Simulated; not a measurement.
## Moving the knobs of a GW run on SnS2 (2H monolayer)

A base run on SnS2 (2H monolayer), then changed inputs.

Program: an electronic-structure code. Level of theory: G0W0 on PBE, plane waves, PAW; PAW set soft_1. Results are calculated unless marked as measured.

In doubt: GW ran without a cut-off Coulomb interaction for the vacuum (step 4), so the values of those runs are not to be relied on.

## 1. The starting structure

The cell holds 3 atoms: 1 Sn and 2 S. Its edges and angles: a = 3.614 Å, b = 3.614 Å, c = 29.700 Å, α = 90.0°, β = 90.0°, γ = 120.0°. Vacuum lies along c.

As a file:

```cif
data_structure
_symmetry_space_group_name_H-M 'P 1'
_symmetry_Int_Tables_number 1
_cell_length_a 3.6144
_cell_length_b 3.6144
_cell_length_c 29.7000
_cell_angle_alpha 90.000
_cell_angle_beta 90.000
_cell_angle_gamma 120.000
_cell_volume 336.02
loop_
_atom_site_label
_atom_site_type_symbol
_atom_site_fract_x
_atom_site_fract_y
_atom_site_fract_z
_atom_site_occupancy
Sn1 Sn 0.33333 0.66667 0.50000 1
S2 S 0.66667 0.33333 0.55441 1
S3 S 0.66667 0.33333 0.44559 1
```

The structure was relaxed with PBE. The runs that relaxed it are not among those shown. The Coulomb interaction is cut off across the vacuum.

## 2. The base run: 3×3×1 mesh, 302 empty bands, screening to 54 eV, PAW set soft_1 files

G0W0 replaces the xc potential by the self-energy, built once from these orbitals. Only a window of levels is corrected, while the sums run over the empty bands that the input names. This step takes PAW set soft_1 files.

The input, input.yaml:

```yaml
crystal:
  lattice:
    - [3.614401902, 0.0, 0.0]
    - [-1.807200951, 3.1301638666, 0.0]
    - [0.0, 0.0, 29.7]
  atoms:
    - { symbol: Sn, position: [0.3333333333, 0.6666666667, 0.5] }
    - { symbol: S, position: [0.6666666667, 0.3333333333, 0.5544052191] }
    - { symbol: S, position: [0.6666666667, 0.3333333333, 0.4455947809] }
  periodic: [true, true, false]
kpoints:
  mp_grid: { grid: [3, 3, 1] }
hamiltonian:
  xc: pbe
  pseudopotentials: { kind: paw, paw: { folder: soft_1 } }
scf:
  occupations: { method: fixed }
gw:
  n_empty_bands: 302
  ecut_chi: 54.0
  qp_bands: [v2, c2]
  qp_kpoints: band_edges
  screening: { model: contour_deformation }
```

On the command line:

```sh
$ dft run input.yaml --threads 4 --pin off --max-ram 17510MiB --backend cpu --events-out ev --progress --plain --runs-dir out
```

Numbers of over 12 decimals in the logs are rounded to 6 here.

What it wrote:

```text
Engine: dft, aarch64-unknown-linux-gnu
Pseudopotentials: kind: paw
Pseudopotential: Sn, paw, valence charge 14, recommended cutoff 420 eV (normal), soft_1/Sn.paw
Pseudopotential: S, paw, valence charge 6, recommended cutoff 420 eV (normal), soft_1/S.paw
Functional definition: PBE
  parameter kappa = 0.804
  parameter beta = 0.066725
  exchange = pbe_x(kappa = kappa, mu = beta*pi^2/3)
  correlation = pbe_c(beta = beta)
Crystal: 3 atoms, lattice volume = 336.016 Å³
Basis set: ecut = 420 eV, 6435 PW (Γ)
Bands: 17, of which v1, the nominal top of the filled ones, is band 13 counted from 1 (12 counted from 0)
Symmetry: 12 space group operations
Space group: P-6m2 (ITA 187), of the structure as read, at distance tolerance 7.0e-5 Å
k-points: 3 of 9 (time reversal used)
Non-local potential: Sn, projectors of the file, l = 0: 2, l = 1: 2, l = 2: 2, l = 3: 1
Non-local potential: S, projectors of the file, l = 0: 2, l = 1: 2, l = 2: 1
PAW form: soft (Blöchl's): semilocal exchange-correlation on the pseudo side does not see the compensation charge
PAW one-centre angular grid: Sn, 590 points (default); XC on 64 Gauss nodes
PAW one-centre angular grid: S, 110 points (default); XC on 64 Gauss nodes
Initial density: superposition of atomic densities (neutral atoms: chi_scale 0, normalization atom)
Initial wavefunctions: pseudopotential atomic-orbital guess
Functional: x = pbe(κ = 0.804, μ = 0.219515), c = pbe(β = 0.066725)
SCF iter   1: F=—  HF=-7829.028632 eV  |F-HF|=—  |Δ(HF+E_count)|=         —  Δρ=1.98e-2  dr2=2.57e0  ethr=3.10e-3  ⟨swp⟩=7.7  Hψ=311  notcnv=0  defer=6
preconditioner: auto → none  [insulator: Δε(μ)=1.445 eV  Ē_g=15.086 eV  n_scr=16 (ndim 8)  ℏωp=10.3 eV  f_vac=0.756  ε∞_Penn≈1.5]
SCF iter   2: F=—  HF=-7828.516792 eV  |F-HF|=—  |Δ(HF+E_count)|=   5.12e-1  Δρ=1.06e-2  dr2=9.67e-1  ethr=3.10e-3  ⟨swp⟩=4.7  Hψ=179  notcnv=0  defer=6
SCF iter   3: F=—  HF=-7828.302361 eV  |F-HF|=—  |Δ(HF+E_count)|=   2.14e-1  Δρ=5.01e-3  dr2=8.89e-2  ethr=3.10e-3  ⟨swp⟩=4.3  Hψ=117  notcnv=0  defer=6
SCF iter   4: F=—  HF=-7828.294229 eV  |F-HF|=—  |Δ(HF+E_count)|=   8.13e-3  Δρ=2.05e-3  dr2=8.94e-3  ethr=3.42e-4  ⟨swp⟩=3.0  Hψ=94  notcnv=0  defer=6
SCF iter   5: F=—  HF=-7828.295228 eV  |F-HF|=—  |Δ(HF+E_count)|=   9.99e-4  Δρ=2.58e-4  dr2=2.27e-4  ethr=3.44e-5  ⟨swp⟩=3.7  Hψ=110  notcnv=0  defer=6
SCF iter   6: F=—  HF=-7828.295318 eV  |F-HF|=—  |Δ(HF+E_count)|=   9.07e-5  Δρ=7.36e-5  dr2=9.43e-6  ethr=8.74e-7  ⟨swp⟩=3.0  Hψ=111  notcnv=0  defer=6
SCF iter   7: F=—  HF=-7828.295321 eV  |F-HF|=—  |Δ(HF+E_count)|=   2.78e-6  Δρ=2.30e-5  dr2=1.37e-6  ethr=3.63e-8  ⟨swp⟩=3.0  Hψ=110  notcnv=0  defer=6
SCF iter   8: F=—  HF=-7828.295320 eV  |F-HF|=—  |Δ(HF+E_count)|=   8.21e-7  Δρ=6.10e-6  dr2=1.01e-7  ethr=3.85e-10  ⟨swp⟩=12.0  Hψ=416  notcnv=0
SCF iter   9: F=-7828.295320 eV  HF=-7828.295320 eV  |F-HF|=2.42e-9  |Δ(HF+E_count)|=   5.83e-8  Δρ=9.01e-7  dr2=4.24e-9  ethr=3.85e-10  ⟨swp⟩=2.0  Hψ=102  notcnv=0
SCF 1 converged in 9 iterations: F = -7828.295320 eV  dr2 = 4.24e-9
[...]
NSCF: frozen V_eff on 3 k-points
G₀W₀ screening: q 1/3
[... further progress lines ...]
NSCF: frozen V_eff on 1 k-points
SCF converged after 9 iterations
Free energy (F): -7828.295320 eV
Harris-Foulkes:  -7828.295320 eV  (|F-HF|=2.42e-9)
Internal energy: -7828.295320 eV  (E = F + TS)
E sigma→0 (E₀):  -7828.295320 eV
Fermi energy:    -6.329360 eV
--- Per-component energies (eV) ---
  E_band       = -460.505308
  E_kinetic    = 378.904530
  E_local      = -33894.915733  (includes V_loc(G=0)·N_el)
  E_nonlocal   = 214.068518
  E_hartree    = 16715.400599
  E_xc         = -301.693169
  E_vxc        = -243.156446  (∫ρ·V_xc dr)
  E_paw        = -5588.837671  (= ΣΔE_a)
  E_vpaw       = -346.202121  (= ΣTr[D̂ρ^β])
  E_aug_tail   = 0.000295  (compensation charges beyond the density's cutoff)
  E_ewald      = 14648.777310
  E_smearing   = -0.000000  (= −TS)
  E_closure    = -0.000000  (closes the sum)
  Σ components = -7828.295320   (vs F -7828.295320, Δ=0.00e0)
--- Band table (eV) ---
  k-point 0: bands = [... 9 lower, -7.1137, -7.1137, -6.3294, -6.3294, -5.2915, -1.8048, -1.3763, -1.3763]
  k-point 1: bands = [... 9 lower, -9.4920, -8.2888, -6.9327, -6.8125, -5.0426, -3.1624, -1.0772, -0.6238]
  k-point 2: bands = [... 9 lower, -9.8800, -9.5030, -8.4932, -6.5036, -4.7413, -3.4237, 0.3091, 0.5530]
--- G₀W₀: contour deformation, 6 samples at zero and on the imaginary axis and 1 off it, 9 q-points, 302 empty bands' worth ---
  eigenvalues of the whole cell's RPA ε∞ on this k-mesh (on a slab, of 1 + 4πα/V) = 1.1671, 4.7169, 4.7169; static W/v taken at q = 0 is 0.423762
  gw.qp_kpoints: band_edges: 3 of 3 stored k-points solved, in 1 pass; an edge of the gap read off the rows below is read off those points alone
    ik  band        ε_KS         Σx   Σc(E_QP)       V_xc       Z   E_QP_lin       E_QP  E_QP is
     0    12     -6.3294   -18.3109     2.3603   -15.7927  0.6885    -6.4882    -6.4872  root
     0    13     -6.3294   -18.3109     2.3603   -15.7927  0.6885    -6.4882    -6.4872  root
     0    14     -5.2915   -10.6770    -3.2918   -14.5148  0.7176    -4.7339    -4.7454  root
     0    15     -1.8048    -7.4672    -4.2102   -12.1806  0.7325    -1.2870    -1.3017  root
     1    12     -6.9327   -17.3332     2.5230   -14.5805  0.6838    -7.1647    -7.1624  root
     1    13     -6.8125   -18.1074     2.4408   -15.4939  0.6832    -6.9866    -6.9853  root
     1    14     -5.0426   -10.8898    -3.2333   -14.7176  0.7155    -4.4341    -4.4481  root
     1    15     -3.1624    -7.9033    -3.9144   -12.2035  0.7232    -2.7701    -2.7766  root
     2    12     -8.4932   -16.8463     2.7699   -13.8813  0.6268    -8.6914    -8.6883  root
     2    13     -6.5036   -17.8887     2.4498   -15.2311  0.6877    -6.7132    -6.7115  root
     2    14     -4.7413   -11.3143    -3.1151   -15.0509  0.7109    -4.1035    -4.1198  root
     2    15     -3.4237    -8.1422    -3.7172   -12.2688  0.7156    -3.0068    -3.0143  root
```

The job ended after 30 s (4 threads of Arm Neoverse V1, shared host; peak memory 2 GiB; 1.8 min of CPU time).

In the SCF lines HF is the Harris–Foulkes energy and dr2 the Hartree energy of the density residual, in eV; the loop may stop once dr2 is under the threshold and the program's other checks hold. Hψ counts applications of the Hamiltonian.

Numbers from this step:

| Property | Result |
| --- | --- |
| bands summed | 315 |
| plane waves in the screening matrix | 299 |
| q-points in the mesh | 9 |
| G0W0 gap on the mesh | 1.742 eV |
| k of the valence top | 0, 0, 0 |
| k of the conduction bottom | 0, 0, 0 |
| starting gap on the mesh | 1.038 eV |
| Z at the valence top | 0.6885 |
| Z at the conduction bottom | 0.7176 |
| least direct G0W0 gap on the computed points | 1.742 eV |

The gap on the mesh goes from 1.04 eV to 1.74 eV, a correction of +0.70 eV. Between the two edge states, bare exchange in place of the xc potential would open the gap by 6.36 eV, and correlation takes back 5.65 eV.

## 3. Variant: taller cell

The cell differs from the one that the last finished run ended in (c 29.700 → 41.700 Å).

input.yaml, the sections that differ from step 2:

```yaml
crystal:
  lattice:
    - [3.614401902, 0.0, 0.0]
    - [-1.807200951, 3.1301638666, 0.0]
    - [0.0, 0.0, 41.7]
  atoms:
    - { symbol: Sn, position: [0.3333333333, 0.6666666667, 0.5] }
    - { symbol: S, position: [0.6666666667, 0.3333333333, 0.5387490409] }
    - { symbol: S, position: [0.6666666667, 0.3333333333, 0.4612509591] }
  periodic: [true, true, false]
gw:
  n_empty_bands: 425
  ecut_chi: 54.0
  qp_bands: [v2, c2]
  qp_kpoints: band_edges
  screening: { model: contour_deformation }
# kpoints, hamiltonian, scf: as in step 2
```

What it wrote:

```text
[...]
Crystal: 3 atoms, lattice volume = 471.780 Å³
Basis set: ecut = 420 eV, 9103 PW (Γ)
Bands: 17, of which v1, the nominal top of the filled ones, is band 13 counted from 1 (12 counted from 0)
[... 1 set-up line as in the run before ...]
[...]
k-points: 3 of 9 (time reversal used)
[...]
SCF iter   1: F=—  HF=-7829.031255 eV  |F-HF|=—  |Δ(HF+E_count)|=         —  Δρ=1.67e-2  dr2=2.58e0  ethr=3.10e-3  ⟨swp⟩=7.7  Hψ=314  notcnv=0  defer=6
[...]
SCF iter   8: F=-7828.295338 eV  HF=-7828.295338 eV  |F-HF|=4.65e-8  |Δ(HF+E_count)|=   2.12e-7  Δρ=2.63e-6  dr2=5.56e-8  ethr=3.85e-10  ⟨swp⟩=14.7  Hψ=303  notcnv=0
SCF 1 converged in 8 iterations: F = -7828.295338 eV  dr2 = 5.56e-8
[...]
NSCF: frozen V_eff on 3 k-points
G₀W₀ screening: q 1/3
[... further progress lines ...]
[...]
SCF converged after 8 iterations
Free energy (F): -7828.295338 eV
[...]
Internal energy: -7828.295338 eV  (E = F + TS)
E sigma→0 (E₀):  -7828.295338 eV
Fermi energy:    -6.329646 eV
[...]
--- Band table (eV) ---
  k-point 0: bands = [... 9 lower, -7.1140, -7.1140, -6.3296, -6.3296, -5.2918, -1.8051, -1.3766, -1.3766]
  k-point 1: bands = [... 9 lower, -9.4923, -8.2891, -6.9330, -6.8128, -5.0429, -3.1627, -1.0774, -0.6241]
  k-point 2: bands = [... 9 lower, -9.8803, -9.5032, -8.4935, -6.5038, -4.7415, -3.4239, 0.3089, 0.5527]
[...]
bands read: the sum over 438 bands ends inside a degenerate multiplet in 1 slot, whose members it reads at an even weight; the widest, k=0: bands 438 to 439 (counted from 1) at 1/2 each
[...]
0    12     -6.3296   -18.3109     2.3587   -15.7927  0.6885    -6.4901    -6.4892  root
     0    13     -6.3296   -18.3109     2.3587   -15.7927  0.6885    -6.4901    -6.4892  root
     0    14     -5.2918   -10.6771    -3.2923   -14.5149  0.7177    -4.7353    -4.7462  root
     0    15     -1.8051    -7.4673    -4.2353   -12.1807  0.7180    -1.3144    -1.3270  root
     1    12     -6.9330   -17.3332     2.5235   -14.5805  0.6838    -7.1646    -7.1622  root
     1    13     -6.8128   -18.1075     2.4389   -15.4939  0.6832    -6.9888    -6.9875  root
     1    14     -5.0429   -10.8898    -3.2348   -14.7176  0.7155    -4.4362    -4.4499  root
     1    15     -3.1627    -7.9034    -3.9184   -12.2036  0.7224    -2.7737    -2.7809  root
     2    12     -8.4935   -16.8464     2.7818   -13.8813  0.6150    -8.6799    -8.6767  root
     2    13     -6.5038   -17.8888     2.4506   -15.2311  0.6877    -6.7126    -6.7109  root
     2    14     -4.7415   -11.3144    -3.1163   -15.0510  0.7109    -4.1058    -4.1213  root
     2    15     -3.4239    -8.1422    -3.7209   -12.2689  0.7144    -3.0115    -3.0182  root
```

It took 76 s on 4 threads; peak memory 3.4 GiB; 4.8 min of CPU time.

The G0W0 gap on the mesh is 1.743 eV.

Against the base:

```
        setting  base  variant
    empty bands   302      425
cell height (Å)  29.7     41.7
```

| quantity | variant | base |
| --- | --- | --- |
| starting gap on the mesh | 1.038 | 1.038 |
| G0W0 gap on the mesh | 1.743 | 1.742 |
| least direct G0W0 gap on the computed points | 1.743 | 1.742 |
| Z at the valence top | 0.689 | 0.689 |
| Z at the conduction bottom | 0.718 | 0.718 |

## 4. Variant: repeated sheets, Coulomb interaction not cut

The cell differs from the one that the last finished run ended in (c 41.700 → 19.200 Å).

input.yaml, the sections that differ from step 3:

```yaml
crystal:
  lattice:
    - [3.614401902, 0.0, 0.0]
    - [-1.807200951, 3.1301638666, 0.0]
    - [0.0, 0.0, 19.2]
  atoms:
    - { symbol: Sn, position: [0.3333333333, 0.6666666667, 0.5] }
    - { symbol: S, position: [0.6666666667, 0.3333333333, 0.5841580733] }
    - { symbol: S, position: [0.6666666667, 0.3333333333, 0.4158419267] }
  periodic: [true, true, true]
gw:
  n_empty_bands: 195
  ecut_chi: 54.0
  qp_bands: [v2, c2]
  qp_kpoints: band_edges
  screening: { model: contour_deformation }
# kpoints, hamiltonian, scf: as in step 3
```

What it wrote:

```text
[...]
Crystal: 3 atoms, lattice volume = 217.222 Å³
Basis set: ecut = 420 eV, 4193 PW (Γ)
Bands: 17, of which v1, the nominal top of the filled ones, is band 13 counted from 1 (12 counted from 0)
[... 1 set-up line as in the run before ...]
[...]
k-points: 3 of 9 (time reversal used)
[...]
SCF iter   1: F=—  HF=-7829.030292 eV  |F-HF|=—  |Δ(HF+E_count)|=         —  Δρ=2.46e-2  dr2=2.59e0  ethr=3.10e-3  ⟨swp⟩=5.7  Hψ=265  notcnv=0  defer=6
[...]
SCF iter   8: F=-7828.295401 eV  HF=-7828.295401 eV  |F-HF|=2.00e-9  |Δ(HF+E_count)|=   2.02e-8  Δρ=2.34e-6  dr2=7.87e-9  ethr=3.85e-10  ⟨swp⟩=8.0  Hψ=269  notcnv=0
SCF 1 converged in 8 iterations: F = -7828.295401 eV  dr2 = 7.87e-9
[...]
G₀W₀ screening: q 1/3
[... further progress lines ...]
[...]
SCF converged after 8 iterations
Free energy (F): -7828.295401 eV
[...]
Internal energy: -7828.295401 eV  (E = F + TS)
E sigma→0 (E₀):  -7828.295401 eV
Fermi energy:    -2.159134 eV
[...]
--- Band table (eV) ---
  k-point 0: bands = [... 9 lower, -2.9435, -2.9435, -2.1591, -2.1591, -1.1213, 2.3654, 2.7939, 2.7939]
  k-point 1: bands = [... 9 lower, -5.3218, -4.1186, -2.7625, -2.6423, -0.8724, 1.0078, 3.0930, 3.5464]
  k-point 2: bands = [... 9 lower, -5.7098, -5.3328, -4.3230, -2.3334, -0.5711, 0.7465, 4.4793, 4.7232]
[...]
0    12     -2.1591   -18.3642     2.4426   -15.7927  0.6909    -2.2886    -2.2880  root
     0    13     -2.1591   -18.3642     2.4426   -15.7927  0.6909    -2.2886    -2.2880  root
     0    14     -1.1213   -10.5807    -3.3486   -14.5148  0.7202    -0.5235    -0.5358  root
     0    15      2.3654    -7.4647    -4.2374   -12.1846  0.7338     2.8606     2.8479  root
     1    12     -2.7625   -17.4835     2.6464   -14.5804  0.6860    -3.0220    -3.0192  root
     1    13     -2.6423   -18.1850     2.5320   -15.4939  0.6855    -2.8025    -2.8015  root
     1    14     -0.8724   -10.8035    -3.2859   -14.7176  0.7181    -0.2296    -0.2441  root
     1    15      1.0078    -7.8331    -3.9640   -12.2035  0.7258     1.4210     1.4141  root
     2    12     -4.3230   -16.9596     2.8758   -13.8813  0.6280    -4.5286    -4.5254  root
     2    13     -2.3334   -18.0147     2.5641   -15.2311  0.6900    -2.5546    -2.5528  root
     2    14     -0.5711   -11.2052    -3.1788   -15.0509  0.7134     0.1135     0.0958  root
     2    15      0.7465    -8.0360    -3.7822   -12.2688  0.7181     1.2056     1.1971  root
```

It took 9.6 s on 4 threads; peak memory 1 GiB.

Against the base:

```
        setting               base  variant
    empty bands                302      195
cell height (Å)               29.7     19.2
Coulomb cut-off  across the vacuum     none
```

```csv
quantity,variant,base
starting gap on the mesh,1.038,1.038
G0W0 gap on the mesh,1.752,1.742
least direct G0W0 gap on the computed points,1.752,1.742
Z at the valence top,0.691,0.689
Z at the conduction bottom,0.720,0.718
```

## 5. What came out

```yaml
base: 1.74 eV, 30 s
taller_cell: 1.74 eV, 76 s
repeated_sheets_coulomb_interaction_not_cut: 1.75 eV, 9.6 s
```

**Reading.** Taller cell: the gap moves by +0.001 eV and the time by a factor of 2.6. The variant differs from the base in empty bands and cell height together, so the change can't be laid to one of them. Repeated sheets, Coulomb interaction not cut: the gap moves by +0.01 eV and the time by a factor of 0.32; such settings are too crude to quote. The variant differs from the base in empty bands, cell height and Coulomb cut-off together, so the change can't be laid to one of them. All runs here use a coarse mesh and modest cutoffs; they test settings and are not final values. Mesh or cutoff lie under what a gap needs, so these runs test behaviour and cost; their gaps are not to be quoted. The mesh in the plane is coarse for a sheet; gap and any exciton binding can still move on denser ones. The many-body steps are scalar-relativistic: spin-orbit coupling is not in them.

[Paths, hosts, dates, memory and timing lines, banners, echoed tables and standing remarks are left out of the program output.]

[Logs are printed without paths, hosts, clocks, repeated set-up lines and the standing remarks that a program may print on its own settings, such as how far it seeks lower states.]

[Runs of the session that timed out or met a known fault of the program may be left out.]

[Cells called generated may have been cut or substituted from an entry of the Crystallography Open Database or the Materials Project.]

[Hosts, paths, dates, database ids (printed as entryN), source tags and the programs' standing remarks are cut or masked in the printed files.]
